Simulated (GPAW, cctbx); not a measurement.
# Bonding in YScPd as X-rays see it

Question: by how much does bonding change the X-ray structure factors of YScPd, and what does a routine refinement make of it?

The start was made by putting kin elements into a known structure type; the compound need not exist, or be stable, in this form. All numbers below are calculated.

## 1. Find the equilibrium geometry

The density hangs on the geometry, so cell and atoms are relaxed first, with the symmetry held. The cutoff is set higher than for the density because stress converges slowly with plane waves.

Settings: GPAW 26.7.0, PBE, 570 eV, 5×3×3 k-points (along the axes of the calculation cell), Fermi–Dirac width 0.1 eV, BFGS to 0.03 eV/Å.

```text
cell
1.0
     0.000000000    0.000000000    4.122000000
     7.299000000    0.000000000    0.000000000
    -3.649500000    6.321119422    0.000000000
Pd Y Sc
3 3 3
Direct
0.000000000 0.333333333 0.666666667
0.500000000 0.000000000 0.000000000
0.000000000 0.666666667 0.333333333
0.500000000 0.000000000 0.588300016
0.500000000 0.588300016 0.000000000
0.500000000 0.411699984 0.411699984
0.000000000 0.243300015 0.000000000
0.000000000 0.756699984 0.756699984
0.000000000 0.000000000 0.243300015
```

```console
$ OMP_NUM_THREADS=1 mpirun -n 4 gpaw python run.py > gpaw.log
```

```text
BFGS:    0      -44.816237        1.348046
BFGS:    1      -44.880078        1.279714
BFGS:    2      -45.193900        0.801977
BFGS:    3      -45.270758        0.509728
...
BFGS:   18      -45.652152        0.105049
BFGS:   19      -45.658373        0.077429
BFGS:   20      -45.660279        0.025576
cell  4.7536 7.1305 7.1305  120.00 90.00 90.00
volume 209.314 A^3, largest force 0.016 eV/A, largest stress 0.18 GPa
```

The cell moved far, while the k-mesh and basis were chosen for the start, so the final shape may be somewhat biased.

After 20 steps the volume has changed by +10.1 % and the energy by -0.844 eV; the largest stress left is 0.18 GPa. It took 14 min on 4 cores of Arm Neoverse V2 (shared host), peak memory 1.5 GiB.

Relaxed structure: P-62m (no. 189), a = 7.1305 Å, b = 7.1305 Å, c = 4.7536 Å, α = 90.00°, β = 90.00°, γ = 120.00°.

```csv
atom,mult.,x,y,z
Pd1,2,1/3,2/3,0
Pd2,1,0,0,1/2
Y1,3,0,0.5921,1/2
Sc1,3,0.2587,0,0
```

## 2. The all-electron density

X-rays see the whole electron density, so the PAW density is rebuilt with its core regions. Subtracting spherical free atoms from the same code cancels the cores and leaves the deformation density Δρ, the part due to bonding.

Settings: PBE, 450 eV, 5×4×4 k-points (along the axes of the calculation cell), Fermi–Dirac width 0.1 eV; primitive cell of 9 atoms.

```console
$ OMP_NUM_THREADS=1 mpirun -n 4 gpaw python run.py > gpaw.log
```

```text
|iter:   1|       0s |  -60.045864 | +0.74 |       |
|iter:   2|       2s |  -49.659609 | +0.14 | -0.81 |
|iter:   3|       4s |  -46.025300 | +0.36 | -1.08 |
...
|iter:  21|      38s |  -45.413519c| -6.95 | -6.23c|
|iter:  22|      40s |  -45.413519c| -7.18 | -6.30c|
|iter:  23|      42s |  -45.413519c| -7.51c| -6.51c|
```

```text
grid (48, 70, 70)  electrons 318.000  moved by bonding 2.675 e
deformation density beyond 0.5 A of the nuclei: max 0.117, min -0.294 e/A^3
atom        x       y       z   Voronoi charge  moment
Pd1    0.0000  0.3333  0.6667     -0.054       0.00
Pd2    0.5000  0.0000  0.0000     -0.062       0.00
Pd3    0.0000  0.6667  0.3333     -0.054       0.00
Y 4    0.5000  0.0000  0.5921      0.100       0.00
Y 5    0.5000  0.5921  0.0000      0.100       0.00
Y 6    0.5000  0.4079  0.4079      0.100       0.00
Sc7    0.0000  0.2587  0.0000     -0.044       0.00
Sc8    0.0000  0.7413  0.7413     -0.044       0.00
Sc9    0.0000  0.0000  0.2587     -0.044       0.00
mean inner potential of superposed free atoms 19.804 V
total magnetic moment 0.000 muB
```

Deformation density in a plane through the shortest contact of the Pd atom at the origin, in 0.01 e/Å³ (clipped at ±99); x from -1.6 to 4.3 Å, y from 2.4 down to -2.4 Å:

```text
  .   .  -6  -2   1   2   2   2   2   0  -2  -2   0  -3  -3  -2
  .   .  -3  -3   0   2   2   2   1   0  -1  -2  -2  -2  -1  -1
  0   0   1   3   3   3   2   2   1   0  -1  -2  -1   0   1   0
 -1   2   6   7   4   2   2   2   1  -1  -2  -2  -1   0   1   0
  2   4   5  -1  -9 -10  -2   3   2  -1  -2   0  -3  -2   0  -1
  2   2  -6 -21   . -12  -7   5   4  -1   3   .  -3  -3  -2  -2
  2   0 -12   .   .   .  -9   6   5   0   .   .   .   0  -2  -1
  2   2  -6 -21   . -13  -6   5   4  -2  -6   .   0  -2  -2   0
  2   4   5  -1  -9 -10  -1   3   2  -2  -3   0   0   0   0   1
 -1   2   6   7   3   2   2   2   2   1   2   5   6   4   3   2
 -3  -1   1   3   3   2   2   2   2   3   4   5   4   2   2   2
  .   .  -1  -2   0   1   2   2   2   2  -2  -9 -18 -13  -7   2
  .   .  11  -2  -2   0   1   2   2   1 -10  -9   .   . -12   2
```

Atoms in or within 0.15 Å of the plane: Pd (0.0, 0.0), Sc (2.7, 0.0), Sc (-1.3, -2.3), Sc (-1.3, 2.3) Å. Dots mark points within about 0.45 Å of a nucleus; large values next to them are atomic features.

Pd gains most (-0.06 e) and Y loses most (+0.10 e), in averages over each element's sites, as electronegativity suggests. Along the shortest contact from the Pd atom at the map's origin, Pd–Sc at 2.68 Å, Δρ is +0.07 e/Å³ at the midpoint: little piles up between the atoms, as is usual in a metallic crystal, which this run finds. At the midpoints of other shortest contacts it is +0.05 (Pd–Y, 2.91 Å), -0.01 (Sc–Sc, 3.19 Å) and -0.01 (Y–Sc, 3.36 Å) e/Å³. Point values carry grid noise of about 0.01 e/Å³. The run needed 23 iterations, 52 s.

## 3. Structure factors

The Fourier components of Δρ, added to those of the free atoms, give the static X-ray structure factors; the Mott–Bethe relation turns them into the Fourier components V of the potential that fast electrons feel.

```text
static structure factors of the conventional cell: F in electrons, V (Mott-Bethe) in volts
   h  k  l      d  |F| table  |F| free   |F| DFT   change   |V| free  |V| DFT  change %
   1  0  0  6.1752     7.535     7.522     7.477   -0.044     0.055    0.092     67.9
   0  0  1  4.7536     7.862     8.015     7.983   -0.032     0.008    0.009        -
   1  0  1  3.7668    44.733    44.481    44.155   -0.326     0.787    0.888     12.9
   1  1  0  3.5653    69.168    68.879    68.472   -0.408     1.328    1.434      8.0
   2  0  0  3.0876    42.202    42.245    42.189   -0.057     1.524    1.536      0.8
   1  1  1  2.8522   115.127   115.049   114.752   -0.297     4.934    4.981      1.0
   2  0  1  2.5893   146.318   146.135   145.256   -0.879     5.418    5.548      2.4
   0  0  2  2.3768   244.989   244.691   243.400   -1.291     9.069    9.228      1.8
   2  1  0  2.3340    71.509    71.418    71.318   -0.100     3.020    3.032      0.4
   1  0  2  2.2182     7.084     7.093     7.158    0.065     0.053    0.046    -13.1
   2  1  1  2.0951    75.577    75.512    74.769   -0.744     2.466    2.539      3.0
   3  0  0  2.0584   160.871   160.748   159.760   -0.988     5.291    5.383      1.7
   1  1  2  1.9776    58.449    58.435    57.643   -0.792     1.305    1.377      5.5
   3  0  1  1.8889    14.012    13.989    13.704   -0.285     0.623    0.646      3.6
```

The largest X-ray change is -1.29 e on 002, 0.5 % of |F|. For electrons V goes as (Z − F)/g², so a change of F counts against Z − F, which is small at low angle and wherever the atoms' terms cancel: |V| of 101 moves by +12.9 % (0.79 to 0.89 V) against -0.7 % in |F|. The last three rows still change by up to 0.99 e; the table stops while the angles are still low. The tabulated Hartree–Fock atoms differ from the free DFT atoms by up to 0.30 e, so the choice of reference atom matters too.

## 4. What a spherical-atom refinement makes of it

Routine crystallography fits spherical atoms. To see the bias, intensities are simulated from tabulated atoms plus the DFT change ΔF, so that bonding alone can misfit (13708 reflections of the full sphere, merged to the counts below, to 0.4 Å, 0.5 % proportional noise plus counting noise, assumed isotropic U as listed, Δρ smeared by the mean U) and refined with cctbx over different ranges.

```
                    range  data      R1  GooF  U Pd1 (true 0.0061)  U Pd2 (true 0.0061)  U Y1 (true 0.0065)  U Sc1 (true 0.0081)  largest shift (Å)  Δρ max, min (e/Å³)
                 all data  1303  0.0056  1.02               0.0061               0.0061              0.0065               0.0081             0.0001         0.60, -0.36
 low resolution, d > 0.84   161  0.0038  1.31               0.0059               0.0057              0.0064               0.0080             0.0004         0.11, -0.14
     high order, d < 0.75  1078  0.0064  0.95               0.0061               0.0061              0.0065               0.0081             0.0001         0.40, -0.32
occupancies free, d > 0.7   267  0.0039  1.16               0.0059               0.0058              0.0066               0.0082             0.0004         0.22, -0.18
```

With all data GooF is 1.02, diluted by the many high-angle data; the misfit shows at low resolution; the top residual peak lies 1.84 Å from Sc and 1.84 Å from Sc. U of Pd2 is off by -7 % at low resolution and by +0 % from high-order data, where mostly the cores scatter (GooF 0.95). With Pd1 held at 1 and the scale free, the other occupancies refine to Pd2 1.000(0.002), Y1 1.005(0.001) and Sc1 1.004(0.003), on sites that are all full: they absorb part of the misfit, and only ratios to the fixed site mean anything.

## 5. Answer

Bonding moves 2.67 e in the primitive cell of YScPd and changes the structure factors of the conventional cell in the table above by at most 1.29 e (002, 0.5 %), and among reflections above 2 % of the strongest by up to 2.0 % (301). The shortest bond, Pd–Sc, has Δρ = +0.07 e/Å³ at its midpoint, with no localised bond charge. With all data GooF is 1.02, diluted by the many high-angle data. Limits: static density, frozen cores, no spin–orbit coupling.

[Outputs are excerpts: Python notices, other lines and further rows are left out; steps that failed or that the build refused (PBEsol, TPSS) are not shown.]

[Logs are printed without paths, hosts, clocks, repeated set-up lines and the standing remarks that a program may print on its own settings, such as how far it seeks lower states.]
